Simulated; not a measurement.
## 1 ML Co on Nb(110), 2 substrate layers: which magnetic order is lowest

A self-consistent run ends on one state, which hangs on the start. Several orders of 1 ML Co on Nb(110), 2 substrate layers are therefore started and their energies compared.

Main program and level: unnamed code; LDA; plane-wave spin-polarised DFT, collinear, PAW, self-consistent single point; PAW set soft_1.

In doubt: warnings of the run leave room for a lower electronic state (steps 3, 4), so energies may not be the lowest and differences between runs may mislead.

### Step 1. The structure

The cell holds 3 atoms: 2 Nb and 1 Co. Cell: a = 2.882 Å, b = 2.882 Å, c = 18.468 Å, α = 90.0°, β = 90.0°, γ = 109.5°. pseudomorphic film on a typed substrate lattice, hard-sphere layer spacings, unrelaxed, 14 A of vacuum. Vacuum lies along c.

### Step 2. Start 1: ferro +

The first start has every moment pointing the same way.

File input.yaml:

```yaml
crystal:
  lattice:
    - [1.66395, -2.353181, 0.0]
    - [1.66395, 2.353181, 0.0]
    - [0.0, 0.0, 18.468098]
  atoms:
    - { symbol: Nb, position: [0.0, 0.0, 0.379032] }
    - { symbol: Nb, position: [0.5, 0.5, 0.506451] }
    - { symbol: Co, position: [0.0, 0.0, 0.620968], spin: 2.0 }
magnetization:
  spin_polarized: true
kpoints:
  mp_grid: { grid: [14, 14, 1] }
hamiltonian:
  xc: lda
  pseudopotentials: { kind: paw, paw: { folder: soft_1 }, xc_functional: pbe }
scf:
  occupations: { method: fermi_dirac, width: 0.15 }
checkpoint:
  write: ground.run
  compress: false
  write_wavefunctions: false
  write_every: 100000
```

Run with:

```sh
dft run input.yaml --threads 4 --pin off --max-ram 8192MiB --backend cpu --events-out ev --progress --plain --runs-dir out
```

Numbers of over 12 decimals in the logs are rounded to 6 here.

Log:

```text
band count auto-derived: 28 (N_el = 43.0; filled up to band 22; 27 by the electrons, moments and atoms)
Engine: dft, aarch64-unknown-linux-gnu
Pseudopotentials: kind: paw
Pseudopotential: Nb, paw, valence charge 13, recommended cutoff 420 eV (normal), soft_1/Nb.paw
Pseudopotential: Co, paw, valence charge 17, recommended cutoff 420 eV (normal), soft_1/Co.paw
Functional definition: SPW92
  exchange = slater_x
  correlation = pw_c
Crystal: 3 atoms, lattice volume = 144.626 Å³
Basis set: ecut = 420 eV, 2819 PW (Γ)
Bands: 28, of which v1, the nominal top of the filled ones, is band 22 counted from 1 (21 counted from 0)
Symmetry: 4 space group operations
Space group: Cmm2 (ITA 35), of the structure as read, at distance tolerance 5.2e-5 Å
Magnetic group: BNS 35.165 (UNI 263), of the structure as read, at distance tolerance 5.2e-5 Å
k-points: 57 of 196
Non-local potential: Nb, projectors of the file, l = 0: 3, l = 1: 2, l = 2: 2, l = 3: 1
Non-local potential: Co, projectors of the file, l = 0: 3, l = 1: 2, l = 2: 3, l = 3: 1
PAW form: soft (Blöchl's): semilocal exchange-correlation on the pseudo side does not see the compensation charge
PAW frozen core: Nb, regenerated for the run's functional, and the local potential with it (the file was generated under x = pbe(κ = 0.804, μ = 0.219515), c = pbe(β = 0.066725))
PAW frozen core: Co, regenerated for the run's functional, and the local potential with it (the file was generated under x = pbe(κ = 0.804, μ = 0.219515), c = pbe(β = 0.066725))
PAW one-centre angular grid: Nb, 590 points (default); XC on 64 Gauss nodes
PAW one-centre angular grid: Co, 590 points (default); XC on 64 Gauss nodes
Initial density: superposition of atomic densities (neutral atoms: chi_scale 0, normalization atom)
Starting moments: Σ|m| = 2 μB on 1 of 3 sites
Initial wavefunctions: pseudopotential atomic-orbital guess
Functional: x = slater, c = lda
SCF iter   1: F=—  HF=-13945.886398 eV  |F-HF|=—  |Δ(HF+E_count)|=         —  Δρ=2.71e-2 (↑2.36e-2 ↓2.71e-2)  dr2=1.43e1  dr2_m=3.12e-2  M=1.751 μB ∫|m|=1.885 μB  β_m=0.30  ethr=3.10e-3  ⟨swp⟩=7.5  Hψ=15226  notcnv=0
Mixer restart at iter 1: flushing history
preconditioner: auto → LDOS  [metal: Δε(μ)=0.002 eV  Ē_g=4.029 eV  σ=0.150 eV  W_gap=0.00  n_scr=12 (ndim 8)  ℏωp=13.5 eV  f_vac=0.540  D(μ)=5.25/eV (n_scr^D=42)]
spin=Collinear: LDOS preconditioning applied to the charge; magnetization (m = ρ↑ − ρ↓) channel mixes plain (no charge-response kernel on spin).
SCF iter   2: F=—  HF=-13944.921815 eV  |F-HF|=—  |Δ(HF+E_count)|=   9.65e-1  Δρ=1.75e-2 (↑1.51e-2 ↓1.75e-2)  dr2=5.18e0  dr2_m=1.69e-2  M=1.710 μB ∫|m|=1.896 μB  β_m=0.52  ethr=3.10e-3  ⟨swp⟩=2.3  Hψ=5957  notcnv=0
SCF iter   3: F=—  HF=-13944.687568 eV  |F-HF|=—  |Δ(HF+E_count)|=   2.34e-1  Δρ=6.50e-3 (↑4.47e-3 ↓6.50e-3)  dr2=8.66e-2  dr2_m=1.30e-2  M=1.570 μB ∫|m|=1.861 μB  β_m=0.70  ethr=3.10e-3  ⟨swp⟩=3.2  Hψ=6159  notcnv=0
SCF iter   4: F=—  HF=-13944.752394 eV  |F-HF|=—  |Δ(HF+E_count)|=   6.48e-2  Δρ=3.15e-3 (↑3.00e-3 ↓3.15e-3)  dr2=2.04e-2  dr2_m=9.32e-3  M=1.508 μB ∫|m|=1.821 μB  β_m=0.85  ethr=2.01e-4  ⟨swp⟩=2.1  Hψ=5519  notcnv=0
SCF iter   5: F=—  HF=-13944.769287 eV  |F-HF|=—  |Δ(HF+E_count)|=   1.69e-2  Δρ=3.50e-3 (↑1.60e-3 ↓3.50e-3)  dr2=2.50e-2  dr2_m=1.36e-3  M=1.449 μB ∫|m|=1.780 μB  β_m=0.78  ethr=4.74e-5  ⟨swp⟩=2.5  Hψ=6339  notcnv=0
SCF iter   6: F=—  HF=-13944.765020 eV  |F-HF|=—  |Δ(HF+E_count)|=   4.27e-3  Δρ=9.97e-4 (↑9.76e-4 ↓9.97e-4)  dr2=3.99e-3  dr2_m=1.10e-5  M=1.447 μB ∫|m|=1.782 μB  β_m=0.71  ethr=4.74e-5  ⟨swp⟩=2.0  Hψ=5811  notcnv=0
SCF iter   7: F=—  HF=-13944.764526 eV  |F-HF|=—  |Δ(HF+E_count)|=   4.94e-4  Δρ=1.40e-4 (↑1.31e-4 ↓1.40e-4)  dr2=1.85e-4  dr2_m=1.45e-6  M=1.449 μB ∫|m|=1.781 μB  β_m=0.72  ethr=9.29e-6  ⟨swp⟩=2.2  Hψ=4707  notcnv=0
SCF iter   8: F=—  HF=-13944.764511 eV  |F-HF|=—  |Δ(HF+E_count)|=   1.52e-5  Δρ=4.37e-5 (↑4.37e-5 ↓3.52e-5)  dr2=1.31e-5  dr2_m=2.21e-7  M=1.450 μB ∫|m|=1.781 μB  β_m=0.73  ethr=4.31e-7  ⟨swp⟩=2.0  Hψ=4524  notcnv=0
SCF iter   9: F=—  HF=-13944.764511 eV  |F-HF|=—  |Δ(HF+E_count)|=   1.36e-7  Δρ=3.82e-5 (↑2.22e-5 ↓3.82e-5)  dr2=3.08e-6  dr2_m=1.12e-6  M=1.449 μB ∫|m|=1.780 μB  β_m=0.80  ethr=3.04e-8  ⟨swp⟩=2.1  Hψ=4515  notcnv=0
[...]
SCF iter  21: F=-13944.764511 eV  HF=-13944.764511 eV  |F-HF|=6.44e-10  |Δ(HF+E_count)|=  1.82e-12  Δρ=3.77e-7 (↑6.10e-8 ↓3.77e-7)  dr2=6.69e-10  dr2_m=3.56e-11  M=1.449 μB ∫|m|=1.780 μB  β_m=1.00  ethr=1.00e-12  ⟨swp⟩=1.0  Hψ=6840  notcnv=0  κ⁻¹=2.7e-5(r=6)
iter 22 met the thresholds in force, and the SCF goes on: an eigenvalue changes by 2.93 meV, over its tolerance of 1.00 meV (output.eigenvalues, Limitations)
SCF iter  22: F=-13944.764511 eV  HF=-13944.764511 eV  |F-HF|=3.97e-10  |Δ(HF+E_count)|=  1.82e-12  Δρ=2.97e-7 (↑4.72e-8 ↓2.97e-7)  dr2=4.20e-10  dr2_m=2.21e-11  M=1.449 μB ∫|m|=1.780 μB  β_m=1.00  ethr=1.00e-12  ⟨swp⟩=1.0  Hψ=6841  notcnv=0  κ⁻¹=7.1e-6(r=7)
iter 23 met the thresholds in force, and the SCF goes on: an eigenvalue changes by 2.63 meV, over its tolerance of 1.00 meV (output.eigenvalues, Limitations)
SCF iter  23: F=-13944.764511 eV  HF=-13944.764511 eV  |F-HF|=3.15e-10  |Δ(HF+E_count)|=  7.28e-12  Δρ=2.65e-7 (↑4.11e-8 ↓2.65e-7)  dr2=3.35e-10  dr2_m=1.79e-11  M=1.449 μB ∫|m|=1.780 μB  β_m=1.00  ethr=1.00e-12  ⟨swp⟩=1.0  Hψ=6858  notcnv=0  κ⁻¹=3.5e-7(r=8)
iter 24 met the thresholds in force, and the SCF goes on: an eigenvalue changes by 2.56 meV, over its tolerance of 1.00 meV (output.eigenvalues, Limitations)
SCF iter  24: F=-13944.764511 eV  HF=-13944.764511 eV  |F-HF|=3.20e-10  |Δ(HF+E_count)|=  3.64e-12  Δρ=2.59e-7 (↑3.98e-8 ↓2.59e-7)  dr2=3.19e-10  dr2_m=1.70e-11  M=1.449 μB ∫|m|=1.780 μB  β_m=1.00  ethr=1.00e-12  ⟨swp⟩=1.0  Hψ=6855  notcnv=0  κ⁻¹=7.8e-9(r=8)
iter 25 met the thresholds in force, and the SCF goes on: an eigenvalue changes by 1.41 meV, over its tolerance of 1.00 meV (output.eigenvalues, Limitations)
SCF iter  25: F=-13944.764511 eV  HF=-13944.764511 eV  |F-HF|=8.00e-11  |Δ(HF+E_count)|=  7.28e-12  Δρ=1.42e-7 (↑2.37e-8 ↓1.42e-7)  dr2=9.62e-11  dr2_m=4.97e-12  M=1.449 μB ∫|m|=1.780 μB  β_m=1.00  ethr=1.00e-12  ⟨swp⟩=1.0  Hψ=6861  notcnv=0  κ⁻¹=5.2e-8(r=8)
SCF iter  26: F=-13944.764511 eV  HF=-13944.764511 eV  |F-HF|=2.18e-11  |Δ(HF+E_count)|=    0.00e0  Δρ=7.54e-8 (↑1.41e-8 ↓7.54e-8)  dr2=2.68e-11  dr2_m=1.32e-12  M=1.449 μB ∫|m|=1.780 μB  ethr=1.00e-12  ⟨swp⟩=1.0  Hψ=6869  notcnv=0
SCF 1 converged in 26 iterations: F = -13944.764511 eV  dr2 = 2.68e-11
  greatest PAW one-centre occupation: 1.003 electrons in one spin orbital (limit 2), on the Co atom at site 2 (counted from 0), in its partial waves of l = 1
SCF converged after 26 iterations
an eigenvalue changed by more than its tolerance at an iteration that met the thresholds in force, so the SCF went on 12 times, its first undamped step at iteration 15: the last check found none over its tolerance
Magnetization: 1.4490 μB (22.2245 up, 20.7755 down)
Absolute magnetization: 1.7814 μB (∫|ρ↑−ρ↓|, with the PAW one-centre terms)
Spin contamination: 0.2230 ħ² per cell (⟨S²⟩ above its minimum at these occupations)
Per-site moments (μB) at R_I (Å): [(0.014369, 1.188844), (-0.050288, 1.110045), (1.562887, 1.110045)]
Free energy (F): -13944.764511 eV
Harris-Foulkes:  -13944.764511 eV  (|F-HF|=2.18e-11)
Internal energy: -13944.396987 eV  (E = F + TS)
E sigma→0 (E₀):  -13944.580749 eV
Entropy (-TS):   -0.367524 eV (-122.508 meV/atom)
Fermi energy:    2.818903 eV
--- Per-component energies (eV) ---
  E_band       = -1030.209985
  E_kinetic    = 1028.505750
  E_local      = -32270.738424  (includes V_loc(G=0)·N_el)
  E_nonlocal   = 641.861503
  E_hartree    = 15441.172264
  E_xc         = -413.650923
  E_vxc        = -509.427402  (∫ρ·V_xc dr)
  E_paw        = -7458.854653  (= ΣΔE_a)
  E_vpaw       = -802.756267  (= ΣTr[D̂ρ^β])
  E_aug_tail   = 0.000045  (compensation charges beyond the density's cutoff)
  E_ewald      = 9086.037813
  E_core_change = 1.269639  (= ΣΔE_core)
  E_smearing   = -0.367524  (= −TS)
  E_closure    = -0.000000  (closes the sum)
  Σ components = -13944.764511   (vs F -13944.764511, Δ=0.00e0)
```

Run time: 38 s. Hardware: 4 threads of Arm Neoverse V1, shared host; peak memory 0.61 GiB; 2.4 min of CPU time.

The column dr2 measures how far the density is from self-consistency, as an energy; F and HF (Harris–Foulkes) agree once it is small.

Site moment by atom:

```tsv
atom	site moment (μB)
Nb1	0.01
Nb2	-0.05
Co3	1.56
```

The run ends ferromagnetic, with moments up to 1.56 μB.

### Step 3. Start 2: antiferro q=(1/2,1/2,0) +−

Wavevectors q are in fractions of the reciprocal vectors of the first cell as typed.

Opposed moments come next; the k mesh has the same density, so that energies compare.

This order needs a doubled cell of 6 atoms.

input.yaml, the sections that differ from step 2:

```yaml
crystal:
  lattice:
    - [3.3279, -4.706362, 0.0]
    - [3.3279, 0.0, 0.0]
    - [0.0, 0.0, 18.468098]
  atoms:
    - { symbol: Nb, position: [0.0, 0.0, 0.379032] }
    - { symbol: Nb, position: [0.5, 0.0, 0.379032] }
    - { symbol: Nb, position: [0.0, 0.5, 0.506451] }
    - { symbol: Nb, position: [0.5, 0.5, 0.506451] }
    - { symbol: Co, position: [0.0, 0.0, 0.620968], spin: 2.0 }
    - { symbol: Co, position: [0.5, 0.0, 0.620968], spin: -2.0 }
kpoints:
  mp_grid: { grid: [7, 14, 1] }
# magnetization, hamiltonian, scf, checkpoint: as in step 2
```

Log:

```text
[...]
Crystal: 6 atoms, lattice volume = 289.253 Å³
Basis set: ecut = 420 eV, 5669 PW (Γ)
Bands: 56, of which v1, the nominal top of the filled ones, is band 43 counted from 1 (42 counted from 0)
[... 1 set-up line left out ...]
[...]
k-points: 32 of 98
[...]
Starting moments: Σ|m| = 4 μB on 2 of 6 sites
Starting magnetic order: antiferromagnet; a translation exchanges its spin sublattices: spin-degenerate at every k-point
[...]
SCF iter   1: F=—  HF=-27891.554780 eV  |F-HF|=—  |Δ(HF+E_count)|=         —  Δρ=2.69e-2 (↑2.69e-2 ↓2.69e-2)  dr2=2.96e1  dr2_m=2.11e-1  M=0.000 μB ∫|m|=3.572 μB  β_m=0.30  ethr=3.10e-3  ⟨swp⟩=8.0  Hψ=7867  notcnv=0
[...]
SCF iter  19: F=-27889.381510 eV  HF=-27889.381510 eV  |F-HF|=1.46e-11  |Δ(HF+E_count)|=  1.67e-10  Δρ=1.61e-7 (↑1.61e-7 ↓1.61e-7)  dr2=2.65e-11  dr2_m=6.78e-11  M=0.000 μB ∫|m|=3.245 μB  ethr=1.00e-12  ⟨swp⟩=1.0  Hψ=3728  notcnv=0
SCF 1 converged in 19 iterations: F = -27889.381510 eV  dr2 = 2.65e-11
[...]
WARN: an SCF from ferromagnetic starting moments (0.00, 0.00, 0.00, 0.00, -2.00, -2.00 Bohr magnetons, atom by atom) was not made, by what the run has read of turns of its moments that order reads lower: the deck asks for what bars it, or types moments that do (magnetization.spin_polarized, in the input reference, names some of the keys), or the run goes by scf.lower_state_search: light, the default, which as a rule tries one only behind a close that has lost an order of both signs, or on which an open d or half-filled 4f shell of a PAW file has lost a moment that was set nearer to Hund's than to what is left; [rest of the remark cut]
SCF converged after 19 iterations
[...]
Magnetization: 0.0000 μB (43.0000 up, 43.0000 down)
Absolute magnetization: 3.2481 μB (∫|ρ↑−ρ↓|, with the PAW one-centre terms)
[...]
Per-site moments (μB) at R_I (Å): [(-0.00585433, 1.188844), (0.00585433, 1.188844), (-0.087273, 1.110045), (0.087273, 1.110045), (1.396107, 1.110045), (-1.396107, 1.110045)]
Free energy (F): -27889.381510 eV
[...]
Internal energy: -27888.561162 eV  (E = F + TS)
E sigma→0 (E₀):  -27888.971336 eV
Entropy (-TS):   -0.820348 eV (-136.725 meV/atom)
Fermi energy:    2.798541 eV
[...]
```

It took 36 s on 4 threads; peak memory 1 GiB; 2.3 min of CPU time.

Site moment by atom:

```tsv
atom	site moment (μB)
Nb1	-0.01
Nb2	0.01
Nb3	-0.09
Nb4	0.09
Co5	1.40
Co6	-1.40
```

The run ends antiferromagnetic, with moments up to 1.40 μB, 24.6 meV an atom above the first run in free energy.

### Step 4. Start 3: antiferro q=(0,1/2,0) +−

The density is converged from the given moments; the state reached depends on that start.

The cell is doubled to 6 atoms to hold this order.

This run holds the same structure in another cell (a 5.764 → 2.882 Å, b 3.328 → 5.764 Å, γ 54.7 → 109.5°).

input.yaml, the sections that differ from step 3:

```yaml
crystal:
  lattice:
    - [1.66395, -2.353181, 0.0]
    - [3.3279, 4.706362, 0.0]
    - [0.0, 0.0, 18.468098]
  atoms:
    - { symbol: Nb, position: [0.0, 0.0, 0.379032] }
    - { symbol: Nb, position: [0.0, 0.5, 0.379032] }
    - { symbol: Nb, position: [0.5, 0.25, 0.506451] }
    - { symbol: Nb, position: [0.5, 0.75, 0.506451] }
    - { symbol: Co, position: [0.0, 0.0, 0.620968], spin: 2.0 }
    - { symbol: Co, position: [0.0, 0.5, 0.620968], spin: -2.0 }
kpoints:
  mp_grid: { grid: [14, 7, 1] }
# magnetization, hamiltonian, scf, checkpoint: as in step 3
```

Log:

```text
[...]
Crystal: 6 atoms, lattice volume = 289.253 Å³
Basis set: ecut = 420 eV, 5653 PW (Γ)
Bands: 56, of which v1, the nominal top of the filled ones, is band 43 counted from 1 (42 counted from 0)
Symmetry: 2 space group operations
[...]
k-points: 50 of 98
[...]
Starting moments: Σ|m| = 4 μB on 2 of 6 sites
[...]
Per-site moments (μB) at R_I (Å): [(-0.037163, 1.188844), (0.037163, 1.188844), (-1.0259554224719704e-17, 1.110045), (2.892339251315373e-17, 1.110045), (1.491509, 1.110045), (-1.491509, 1.110045)]
Free energy (F): -27889.429369 eV
[...]
Internal energy: -27888.649395 eV  (E = F + TS)
E sigma→0 (E₀):  -27889.039382 eV
Entropy (-TS):   -0.779974 eV (-129.996 meV/atom)
Fermi energy:    2.813561 eV
[...]
[key lines of the parts left out:]
SCF converged after 16 iterations
Magnetization: 0.0000 μB (43.0000 up, 43.0000 down)
```

Wall time 43 s (4 threads); peak memory 1.2 GiB.

Site moment by atom:

```tsv
atom	site moment (μB)
Nb1	-0.04
Nb2	0.04
Nb3	0.00
Nb4	0.00
Co5	1.49
Co6	-1.49
```

The run ends antiferromagnetic, with moments up to 1.49 μB, 16.6 meV an atom above the first run in free energy.

### Step 5. Energies of the orders

Lowest of the starts tried; no proof of the ground state. Ranking, by row:

```tsv
typed order	final state	order kept	energy over the lowest (meV an atom)	energy (meV a magnetic atom)	largest moment (μB)	net moment (μB a cell)	atoms
ferro +	ferromagnetic	yes	0	0	1.563	1.449	3
antiferro q=(0,1/2,0) +-	antiferromagnetic	yes	16.61	49.83	1.492	0	6
antiferro q=(1/2,1/2,0) +-	antiferromagnetic	yes	24.59	73.76	1.396	0	6
```

### Step 6. Do the couplings give these energies?

Couplings from a run on the lowest state (constrained moments), for some of the shells:

```tsv
pair	distance (Å)	mean J (meV)	range within the shell (meV)
Co–Co	2.88	8.62	0
Co–Co	3.33	-0.0962	0
Co–Co	4.71	1.87	0
Co–Co	5.52	1.17	0
Co–Co	5.76	0.397	0
Co–Co	6.66	-0.262	0
Co–Co	7.25	0.213	0
```

With E = −Σ J e·e over ordered pairs, summed pair by pair out to 8.15 Å, the orders cost (meV a magnetic atom):

```tsv
typed order	self-consistent	from the couplings
ferro +	0.0	0.0
antiferro q=(0,1/2,0) +-	49.8	47.6
antiferro q=(1/2,1/2,0) +-	73.8	80.0
```

### Step 7. Results

```
lowest state found                : ferromagnetic (typed ferro +)
largest site moment in that state : 1.56 μB
net moment a cell in that state   : 1.45 μB
next state                        : antiferromagnetic, 49.8 meV a magnetic atom higher
```

**Reading.** Of the runs that finished, the ferromagnetic state from the start «ferro +» lies lowest, with moments up to 1.56 μB, 50 meV a magnetic atom below the next, an antiferromagnetic state. The couplings rank the orders as the self-consistent runs do; the largest miss is 6.24 meV, on an order at 73.8 meV. These are free energies at a smearing of 0.15 eV.

What this leaves open: Only free energies at a smearing of 0.15 eV are compared; with states at the Fermi level the differences shift at zero width. Only the starts of this study were tried; further patterns, canted and longer-period orders are not in the ranking.

[Logs and program files are shortened in this print: banners, set-up blocks, solver, clock and traceback lines can be left out without a mark of their own.]

[Logs are printed without paths, hosts, clocks, repeated set-up lines and the standing remarks that a program may print on its own settings, such as how far it seeks lower states.]

[Hosts, paths, dates, database ids (printed as entryN), source tags and the programs' standing remarks are cut or masked in the printed files.]

[Where a cell is said to come from a database of computed structures, the database is the Materials Project.]
